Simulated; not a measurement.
# Ti3NbAl12 (Ti on 75 % of the Nb sites, one arrangement): spectral function in the small cell's zone, part 2 of 3

Aim: the bands of Ti3NbAl12 (Ti on 75 % of the Nb sites, one arrangement) unfolded onto the small cell's zone, to see what the second element does to them.

DFT, PBE, plane-wave PAW, default files, scalar-relativistic.

So far: Starting point; Relaxing the atoms.

The structure was built from a prototype and need not be the compound's stable phase.

## (3) Unfolding onto the small cell

The supercell folds the bands of 8 small cells together. Projecting each state on the small cell's wave vectors undoes that and gives the initial-state part of what angle-resolved photoemission maps, without matrix elements.

File input.yaml:

```yaml
crystal:
  lattice:
    - [7.6503032366, 0.0, 0.0]
    - [0.0, 7.6503032366, 0.0]
    - [0.0, 0.0, 8.5672283689]
  atoms:
    - { symbol: Ti, position: [0.000299005, -0.0004683519, 0.0] }
    - { symbol: Nb, position: [0.4996537249, -0.0003462751, 0.0] }
    - { symbol: Ti, position: [0.0004153917, 0.5004153917, 0.0] }
    - { symbol: Ti, position: [0.249700995, 0.2504683519, 0.5] }
    - { symbol: Ti, position: [0.4995316481, 0.500299005, 0.0] }
    - { symbol: Nb, position: [0.7503462751, 0.2503462751, 0.5] }
    - { symbol: Ti, position: [0.2495846083, 0.7495846083, 0.5] }
    - { symbol: Ti, position: [0.7504683519, 0.749700995, 0.5] }
    - { symbol: Al, position: [0.2497511469, 0.0002251261, 0.2511357119] }
    - { symbol: Al, position: [0.7503518532, -0.0003518532, 0.25] }
    - { symbol: Al, position: [0.2502203619, 0.4997796381, 0.25] }
    - { symbol: Al, position: [0.4996481468, 0.2503518532, 0.75] }
    - { symbol: Al, position: [0.7497748739, 0.5002488531, 0.2488642881] }
    - { symbol: Al, position: [0.0002488531, 0.2497748739, 0.7511357119] }
    - { symbol: Al, position: [0.5002251261, 0.7497511469, 0.7488642881] }
    - { symbol: Al, position: [-0.0002203619, 0.7502203619, 0.75] }
    - { symbol: Al, position: [0.0002488531, 0.2497748739, 0.2488642881] }
    - { symbol: Al, position: [0.4996481468, 0.2503518532, 0.25] }
    - { symbol: Al, position: [-0.0002203619, 0.7502203619, 0.25] }
    - { symbol: Al, position: [0.2502203619, 0.4997796381, 0.75] }
    - { symbol: Al, position: [0.5002251261, 0.7497511469, 0.2511357119] }
    - { symbol: Al, position: [0.7497748739, 0.5002488531, 0.7511357119] }
    - { symbol: Al, position: [0.2497511469, 0.0002251261, 0.7488642881] }
    - { symbol: Al, position: [0.7503518532, -0.0003518532, 0.75] }
    - { symbol: Al, position: [0.001294674, -0.0011945582, 0.5] }
    - { symbol: Al, position: [0.4987757247, -0.0012242753, 0.5] }
    - { symbol: Al, position: [0.0013191806, 0.5013191806, 0.5] }
    - { symbol: Al, position: [0.248705326, 0.2511945582, 0.0] }
    - { symbol: Al, position: [0.4988054418, 0.501294674, 0.5] }
    - { symbol: Al, position: [0.7512242753, 0.2512242753, 0.0] }
    - { symbol: Al, position: [0.2486808194, 0.7486808194, 0.0] }
    - { symbol: Al, position: [0.7511945582, 0.748705326, 0.0] }
kpoints:
  mp_grid: { grid: [4, 4, 4] }
scf:
  occupations: { method: fermi_dirac, width: 0.05 }
  n_extra_bands: 32
hamiltonian:
  xc: pbe
  pseudopotentials: { kind: paw }
output:
  forces: true
  stress: true
  efg: { contact_densities: true }
  dos:
    projected:
      site_lists:
        Ti: [0, 2, 3, 4, 6, 7]
        Nb: [1, 5]
        Al: [8, 9, 10, 11, 12, 13, 14, 15, 16, 17, 18, 19, 20, 21, 22, 23, 24, 25, 26, 27, 28, 29, 30, 31]
    de: 0.05
    e_range: [-30, 12]
    method: { smearing: { sigma: 0.1, scheme: gaussian } }
  eigenstates:
    kpoints:
      - [0.0, 0.0, 0.0]
      - [0.08333333, 0.08333333, 0.0]
      - [0.16666667, 0.16666667, 0.0]
      - [0.25, 0.25, 0.0]
      - [0.33333333, 0.33333333, 0.0]
      - [0.41666667, 0.41666667, 0.0]
      # [... 32 more points ...]
      - [-0.33279333, 0.0, 0.0]
      - [-0.199352, 0.0, 0.0]
    e_range: [-9.0, 4.0]
    unfold: { supercell_matrix: [[0, 2, 2], [2, 0, 2], [1, 1, 0]] }
```

Run with:

```sh
$ dft run input.yaml --threads 8 --pin off --max-ram 12288MiB --backend cpu --events-out ev --progress --plain --runs-dir out
```

Numbers of over 12 decimals in the logs are rounded to 6 here.

Output:

```text
[...]
Nb: output.efg is read without spin–orbit coupling, which moves field gradients at and beside such atoms by some per cent and up to a factor of two; PAW files take it under magnetization.noncollinear and magnetization.spin_orbit
[...]
Crystal: 32 atoms, lattice volume = 501.415 Å³
Basis set: ecut = 420 eV, 9729 PW (Γ), exchange–correlation on 108×108×120 points (8 copies of the dense FFT grid, shifted against one another)
Bands: 117, of which v1, the nominal top of the filled ones, is band 85 counted from 1 (84 counted from 0)
Symmetry: 8 space group operations
[...]
k-points: 21 of 64
[...]
SCF iter   1: F=—  HF=-37015.555520 eV  |F-HF|=—  |Δ(HF+E_count)|=         —  Δρ=3.06e-3  dr2=5.71e-2  ethr=1.77e-3  ⟨swp⟩=6.9  Hψ=11308  notcnv=0  defer=60
[...]
SCF iter   6: F=-37015.549831 eV  HF=-37015.549831 eV  |F-HF|=2.47e-8  |Δ(HF+E_count)|=   8.38e-8  Δρ=3.29e-6  dr2=5.96e-8  ethr=5.88e-11  ⟨swp⟩=11.3  Hψ=11260  notcnv=0
SCF 1 converged in 6 iterations: F = -37015.549831 eV  dr2 = 5.96e-8
[...]
NSCF: frozen V_eff on 40 k-points
SCF converged after 6 iterations
Free energy (F): -37015.549831 eV
[...]
Internal energy: -37015.466775 eV  (E = F + TS)
E sigma→0 (E₀):  -37015.508303 eV
Entropy (-TS):   -0.083056 eV (-2.596 meV/atom)
Fermi energy:    10.122956 eV
[...]
--- Forces (eV/Å), atoms counted from 1 ---
  atom   1  Ti    -0.00137107    -0.00125272     0.00000000
  atom   2  Nb    -0.00824109    -0.00824109     0.00000000
  atom   3  Ti    -0.00252605    -0.00252605     0.00000000
  atom   4  Ti     0.00137107     0.00125272     0.00000000
  atom   5  Ti    -0.00125272    -0.00137107     0.00000000
  atom   6  Nb     0.00824109     0.00824109     0.00000000
  atom   7  Ti     0.00252605     0.00252605     0.00000000
  atom   8  Ti     0.00125272     0.00137107     0.00000000
  atom   9  Al     0.00106626     0.00268915    -0.00131020
  atom  10  Al     0.00049975    -0.00049975     0.00000000
  atom  11  Al     0.00220302    -0.00220302     0.00000000
  atom  12  Al    -0.00049975     0.00049975     0.00000000
  atom  13  Al    -0.00268915    -0.00106626     0.00131020
  atom  14  Al    -0.00106626    -0.00268915    -0.00131020
  atom  15  Al     0.00268915     0.00106626     0.00131020
  atom  16  Al    -0.00220302     0.00220302     0.00000000
  atom  17  Al    -0.00106626    -0.00268915     0.00131020
  atom  18  Al    -0.00049975     0.00049975     0.00000000
  atom  19  Al    -0.00220302     0.00220302     0.00000000
  atom  20  Al     0.00220302    -0.00220302     0.00000000
  atom  21  Al     0.00268915     0.00106626    -0.00131020
  atom  22  Al    -0.00268915    -0.00106626    -0.00131020
  atom  23  Al     0.00106626     0.00268915     0.00131020
  atom  24  Al     0.00049975    -0.00049975     0.00000000
  atom  25  Al    -0.00190750     0.00009194     0.00000000
  atom  26  Al    -0.00085971    -0.00085971     0.00000000
  atom  27  Al    -0.00170055    -0.00170055     0.00000000
  atom  28  Al     0.00190750    -0.00009194     0.00000000
  atom  29  Al     0.00009194    -0.00190750     0.00000000
  atom  30  Al     0.00085971     0.00085971     0.00000000
  atom  31  Al     0.00170055     0.00170055     0.00000000
  atom  32  Al    -0.00009194     0.00190750     0.00000000
  max |Σ_I F_I| component: 3.47e-18 eV/Å
--- Stress (GPa, compression-positive) ---
        1.914629      -0.023337       0.000000
       -0.023337       1.914629       0.000000
        0.000000       0.000000       2.456045
  P = ⅓ Tr σ = 2.0951 GPa (20.951 kbar)
--- PAW observables at the nuclei: V_zz in 10²¹ V/m², potentials from the cell's mean, atoms counted from 1 ---
  atom   1  Ti V_zz =    -3.091577   η = 0.3162   by run symmetry: allowed
            electrostatic potential = -2529.273794 V   contact ρ = 56781.518092 e/Å³
  atom   2  Nb V_zz =    -7.160026   η = 0.0136   by run symmetry: allowed
            electrostatic potential = -6136.491929 V   contact ρ = 540900.093024 e/Å³
  atom   3  Ti V_zz =    -2.948238   η = 0.0325   by run symmetry: allowed
            electrostatic potential = -2529.284842 V   contact ρ = 56781.623646 e/Å³
  atom   4  Ti V_zz =    -3.091577   η = 0.3162   by run symmetry: allowed
            electrostatic potential = -2529.273794 V   contact ρ = 56781.518092 e/Å³
  atom   5  Ti V_zz =    -3.091577   η = 0.3162   by run symmetry: allowed
            electrostatic potential = -2529.273794 V   contact ρ = 56781.518092 e/Å³
  atom   6  Nb V_zz =    -7.160026   η = 0.0136   by run symmetry: allowed
            electrostatic potential = -6136.491929 V   contact ρ = 540900.093024 e/Å³
  atom   7  Ti V_zz =    -2.948238   η = 0.0325   by run symmetry: allowed
            electrostatic potential = -2529.284842 V   contact ρ = 56781.623646 e/Å³
  atom   8  Ti V_zz =    -3.091577   η = 0.3162   by run symmetry: allowed
            electrostatic potential = -2529.273794 V   contact ρ = 56781.518092 e/Å³
  atom   9  Al V_zz =    -1.035862   η = 0.0300   by run symmetry: allowed
            electrostatic potential = -1232.478650 V   contact ρ = 10084.501481 e/Å³
  atom  10  Al V_zz =    -1.051246   η = 0.0498   by run symmetry: allowed
            electrostatic potential = -1232.470307 V   contact ρ = 10084.460002 e/Å³
  atom  11  Al V_zz =    -1.052460   η = 0.0043   by run symmetry: allowed
            electrostatic potential = -1232.488173 V   contact ρ = 10084.537351 e/Å³
  atom  12  Al V_zz =    -1.051246   η = 0.0498   by run symmetry: allowed
            electrostatic potential = -1232.470307 V   contact ρ = 10084.460002 e/Å³
  atom  13  Al V_zz =    -1.035862   η = 0.0300   by run symmetry: allowed
            electrostatic potential = -1232.478650 V   contact ρ = 10084.501481 e/Å³
  atom  14  Al V_zz =    -1.035862   η = 0.0300   by run symmetry: allowed
            electrostatic potential = -1232.478650 V   contact ρ = 10084.501481 e/Å³
  atom  15  Al V_zz =    -1.035862   η = 0.0300   by run symmetry: allowed
            electrostatic potential = -1232.478650 V   contact ρ = 10084.501481 e/Å³
  atom  16  Al V_zz =    -1.052460   η = 0.0043   by run symmetry: allowed
            electrostatic potential = -1232.488173 V   contact ρ = 10084.537351 e/Å³
  atom  17  Al V_zz =    -1.035862   η = 0.0300   by run symmetry: allowed
            electrostatic potential = -1232.478650 V   contact ρ = 10084.501481 e/Å³
  atom  18  Al V_zz =    -1.051246   η = 0.0498   by run symmetry: allowed
            electrostatic potential = -1232.470307 V   contact ρ = 10084.460002 e/Å³
  atom  19  Al V_zz =    -1.052460   η = 0.0043   by run symmetry: allowed
            electrostatic potential = -1232.488173 V   contact ρ = 10084.537351 e/Å³
  atom  20  Al V_zz =    -1.052460   η = 0.0043   by run symmetry: allowed
            electrostatic potential = -1232.488173 V   contact ρ = 10084.537351 e/Å³
  atom  21  Al V_zz =    -1.035862   η = 0.0300   by run symmetry: allowed
            electrostatic potential = -1232.478650 V   contact ρ = 10084.501481 e/Å³
  atom  22  Al V_zz =    -1.035862   η = 0.0300   by run symmetry: allowed
            electrostatic potential = -1232.478650 V   contact ρ = 10084.501481 e/Å³
  atom  23  Al V_zz =    -1.035862   η = 0.0300   by run symmetry: allowed
            electrostatic potential = -1232.478650 V   contact ρ = 10084.501481 e/Å³
  atom  24  Al V_zz =    -1.051246   η = 0.0498   by run symmetry: allowed
            electrostatic potential = -1232.470307 V   contact ρ = 10084.460002 e/Å³
  atom  25  Al V_zz =    +3.441041   η = 0.1182   by run symmetry: allowed
            electrostatic potential = -1232.451655 V   contact ρ = 10087.357987 e/Å³
  atom  26  Al V_zz =    +3.289686   η = 0.1282   by run symmetry: allowed
            electrostatic potential = -1232.449430 V   contact ρ = 10087.177485 e/Å³
  atom  27  Al V_zz =    +3.414583   η = 0.1277   by run symmetry: allowed
            electrostatic potential = -1232.462008 V   contact ρ = 10087.291850 e/Å³
  atom  28  Al V_zz =    +3.441041   η = 0.1182   by run symmetry: allowed
            electrostatic potential = -1232.451655 V   contact ρ = 10087.357987 e/Å³
  atom  29  Al V_zz =    +3.441041   η = 0.1182   by run symmetry: allowed
            electrostatic potential = -1232.451655 V   contact ρ = 10087.357987 e/Å³
  atom  30  Al V_zz =    +3.289686   η = 0.1282   by run symmetry: allowed
            electrostatic potential = -1232.449430 V   contact ρ = 10087.177485 e/Å³
  atom  31  Al V_zz =    +3.414583   η = 0.1277   by run symmetry: allowed
            electrostatic potential = -1232.462008 V   contact ρ = 10087.291850 e/Å³
  atom  32  Al V_zz =    +3.441041   η = 0.1182   by run symmetry: allowed
            electrostatic potential = -1232.451655 V   contact ρ = 10087.357987 e/Å³
--- Band table (eV; the first three rows and the last of 21) ---
  k-point 0: bands = [... 81 lower, 9.7437, 10.1458, 10.1712, 10.1964, 10.2100, 10.6912, 10.6969, 10.8041, ... 28 higher]
  k-point 1: bands = [... 81 lower, 9.8579, 10.2890, 10.3012, 10.3074, 10.3344, 10.8236, 10.8593, 10.8598, ... 28 higher]
  k-point 2: bands = [... 81 lower, 9.8324, 10.4313, 10.4313, 10.4711, 10.4711, 10.8724, 10.8724, 10.9266, ... 28 higher]
  k-point 20: bands = [... 81 lower, 9.4607, 9.6792, 9.6792, 9.7659, 9.7659, 9.8358, 9.8358, 11.6654, ... 28 higher]
```

Elapsed: 27 s, on 8 threads of Intel Xeon at 2.80GHz (Skylake/Cascade Lake), shared host; peak memory 3.7 GiB.

In the SCF lines HF is the Harris–Foulkes energy and dr2 the Hartree energy of the density residual, in eV; the loop may stop once dr2 is under the threshold and the program's other checks hold. Hψ counts applications of the Hamiltonian.

This step gave:

```
pressure                                       : 2.095 GPa
zero of energy                                 : Fermi level
share of occupied states in no projected shell : 0.0108 of the occupied states in the window
DOS at the Fermi level                         : 9.676 states/eV/cell
```

A(k,E), total over k along the path and E. Zero: Fermi level.

Ten even steps from '0' (0.0 eV⁻¹) to '9' (4.1 eV⁻¹), each cell a mean:
```
230014675000256443343131110001
879997434422321144437830300003
763322145755424742013696000034
000002300032433101442016523441
310000000011000120001334789843
030000000000004323122000114310
002000000000131233510003240032
213422111023313223552235887677
862445433451022311137893001112
156431232357662000134133330000
435554346300100013223400013000
444742000000254331121400001100
000057644101223333312010000100
000002531343200000120000000100
000000055575000000100011000020
000000003312000000200000000011
000000002333300002000003000002
000000021001340011000000200000
000000110000136320000000000035
000000200000001430000000123312
000002000000000011000000011230
000011000000000003000000024200
```
Columns: k along the path (Å⁻¹) from 0 to 4.64 (not evenly spaced); rows upwards: E (eV) from -8.7 to 2.90.

Peaks of A(k,E) at the labelled points: for each region the eleven nearest the zero at most, each over 6 % of that point's highest, and the highest may be left out; weight and spread sum the levels within three half widths or 0.3 eV, so near peaks share levels. Peaks of the spectral function, the first 40 of 58 rows:

```tsv
point	weight on	E (eV)	A (1/eV)	weight near the peak	rms spread of levels (eV)
Γ	total	-3.14	6.097	0.951	0
Γ	total	-2.66	6.311	1.027	0.047
Γ	total	-1.78	6.582	2.331	0.13
Γ	total	-1.66	4.755	2.351	0.13
Γ	total	-1.48	6.103	1.882	0.168
Γ	total	-1.2	3.383	1.536	0.158
Γ	total	0.68	6.121	0.953	0.001
Γ	total	1.72	11.95	2.047	0.026
Γ	total	2.22	7.069	1.987	0.059
Γ	total	2.32	7.453	1.987	0.059
X	total	-4.58	6.323	0.989	0
X	total	-3.82	6.27	0.998	0
X	total	-2.7	6.519	1.932	0.144
X	total	-2.42	6.066	1.939	0.144
X	total	-1.42	4.591	0.761	0.025
X	total	-1.04	1.883	0.297	0.033
X	total	1.74	6.458	1.929	0.09
X	total	1.92	6.535	1.929	0.09
X	total	2.7	7.009	1.999	0.106
X	total	2.78	4.418	2.008	0.107
X	total	2.94	4.204	2.008	0.107
P	total	-5.92	6.26	0.995	0.011
P	total	-4.9	12.49	1.984	0
P	total	-4.36	6.399	0.986	0
P	total	-2.02	11.41	1.891	0.012
P	total	-1.6	1.483	0.192	0
P	total	-1.18	5.099	0.892	0.025
P	total	0.8	6.333	1	0.006
P	total	1.74	6.141	1.927	0.091
P	total	1.92	6.493	1.937	0.092
N	total	-3	4.131	0.994	0.04
N	total	-2.94	4.132	0.994	0.04
N	total	-1.6	2.567	0.392	0
N	total	-1.12	3.263	0.609	0.043
N	total	-0.72	2.343	0.34	0
N	total	-0.42	3.279	0.627	0.052
N	total	0.32	5.269	0.96	0.02
N	total	1.76	5.163	1.992	0.133
N	total	2.04	6.347	1.913	0.131
N	total	2.76	5.413	0.95	0.02
```

The DOS has structure finer than the step of the table below, so its rows give means over 0.5 eV, whole bins alone (the curve runs from -11.9 to 2.67 eV). Peaks (eV: height): total -4.42: 15.7, -1.23: 29.9, 1.57: 38.7, 1.88: 39.7; Al 3p -2.23: 11.3, -1.82: 11.6, -1.23: 14.9, 1.57: 9.05; Ti 3d -0.33: 10.6, 1.77: 22.9; Al 3s -6.33: 3.50, -5.53: 3.13, -4.42: 4.50, -2.83: 3.16; Nb 4d -1.52: 3.92, 0.17: 1.69, 1.48: 4.19, 1.77: 4.65.

* holds the states left over by the projection beside any projected weight of its own, shared among the starred shells. Table of DOS by E, zero at the Fermi level; means over each step; 7 of 9 lines; values in states/eV/cell:

```tsv
E (eV)	total	Al 3p	Ti 3d	Al 3s	Nb 4d	Ti 4s	Ti 4p*
-11.0	0	0	0	0	0	0	0
-10.5	0.0211	2.9e-4	0	0.0123	0	0.00610	1.7e-5
-10.0	1.34	0.176	5.9e-4	0.713	5.5e-4	0.327	0.00257
-9.5	3.06	0.836	0.00499	1.43	0.00449	0.557	0.0118
-9.0	3.67	1.37	0.0158	1.58	0.0141	0.482	0.0221
-8.5	5.21	2.30	0.0398	2.13	0.0355	0.482	0.0408
-8.0	4.76	2.29	0.0710	1.87	0.0609	0.309	0.0429
-7.5	6.75	3.43	0.135	2.52	0.116	0.343	0.0680
-7.0	6.61	3.42	0.226	2.25	0.183	0.325	0.0617
-6.5	9.06	4.78	0.453	2.97	0.363	0.280	0.0864
-6.0	6.84	3.59	0.454	2.16	0.362	0.138	0.0594
-5.5	7.92	4.23	0.553	2.21	0.449	0.305	0.0610
-5.0	7.95	4.15	0.532	2.30	0.406	0.343	0.0749
-4.5	11.4	5.47	1.05	3.37	0.842	0.380	0.115
-4.0	9.81	5.37	0.937	2.22	0.699	0.345	0.0936
-3.5	9.86	5.50	1.08	1.77	0.925	0.359	0.0935
-3.0	13.7	7.62	1.60	2.54	1.22	0.323	0.185
-2.5	13.6	7.27	2.03	2.07	1.59	0.258	0.187
-2.0	19.4	10.7	3.41	2.09	2.54	0.199	0.274
-1.5	22.2	10.7	5.52	1.66	3.60	0.176	0.306
-1.0	24.7	11.1	8.58	1.37	2.97	0.138	0.355
-0.5	18.3	5.78	8.74	0.924	2.25	0.134	0.319
0.0	11.7	2.80	6.76	0.377	1.43	0.0531	0.224
0.5	7.78	1.27	5.05	0.0943	1.06	0.0218	0.205
1.0	10.6	2.98	4.81	0.627	1.46	0.238	0.349
1.5	31.3	7.32	15.9	2.13	3.56	0.929	0.945
2.0	27.3	6.97	13.3	1.62	2.64	0.965	1.12
```

This run's widths, added to any smearing of the DOS itself: Gaussian 0.45 eV, Lorentzian 0.05 eV plus 0.08 an eV of depth. Table of intensity by binding energy, zero at the Fermi level; values in % of the maximum within 13 eV:

```tsv
binding energy (eV)	21.2 eV	100 eV	1486.7 eV	8047.8 eV	9251.7 eV
-1	1.34	1.33	1.70	1.96	1.92
0	37.2	42.9	28.0	19.3	18.4
1	99.9	99.5	94.1	69.4	66.0
2	63.8	51.6	85.7	86.4	83.9
3	32.0	29.3	61.5	86.8	86.1
4	21.3	21.3	51.9	85.2	85.2
5	14.6	16.2	45.8	83.0	83.2
6	11.5	13.8	41.0	75.6	75.8
7	7.64	11.1	37.9	77.1	77.6
8	4.44	7.83	31.3	69.5	70.4
9	2.67	5.19	24.6	60.0	61.1
10	1.24	2.27	12.0	30.9	31.7
11	0.434	0.687	3.07	7.41	7.56
```

Maxima picked by a test of local sharpness, so broad peaks and shoulders can be missing; peaks within 0.45 eV of a curve's cut are left out. Valence peaks, by row:

```tsv
photon energy (eV)	binding energy (eV)	height (% of the maximum within 13 eV)	main shell	its share (%)
21.2	4.25	22.41	Nb 4d	55.06
21.2	1	100	Ti 3d	50.88
100	4.25	22.62	Ti 3d	47.21
100	0.9	100	Ti 3d	85.76
1487	6.35	42.75	Al 3s	70.32
1487	4.35	58.7	Al 3s	59.55
1487	1.35	100	Nb 4d	55.01
8048	6.45	81.49	Al 3s	81.61
8048	4.35	100	Al 3s	77.33
8048	3	87.01	Al 3s	72.73
8048	2.2	88.35	Al 3s	68.23
9252	6.45	81.79	Al 3s	81.45
9252	4.35	100	Al 3s	77.46
9252	3	86.31	Al 3s	73.44
9252	2.25	86.47	Al 3s	70.24
```

(Continued in part 3 of 3.)

[Logs are printed without paths, hosts, clocks, repeated set-up lines and the standing remarks that a program may print on its own settings, such as how far it seeks lower states.]

[Hosts, paths, dates, database ids (printed as entryN), source tags and the programs' standing remarks are cut or masked in the printed files.]

[Maps of the electrostatic potential energy from the program leave out the sawtooth potential of an applied field or a dipole correction, so their vacuum need not be flat; work functions include it.]
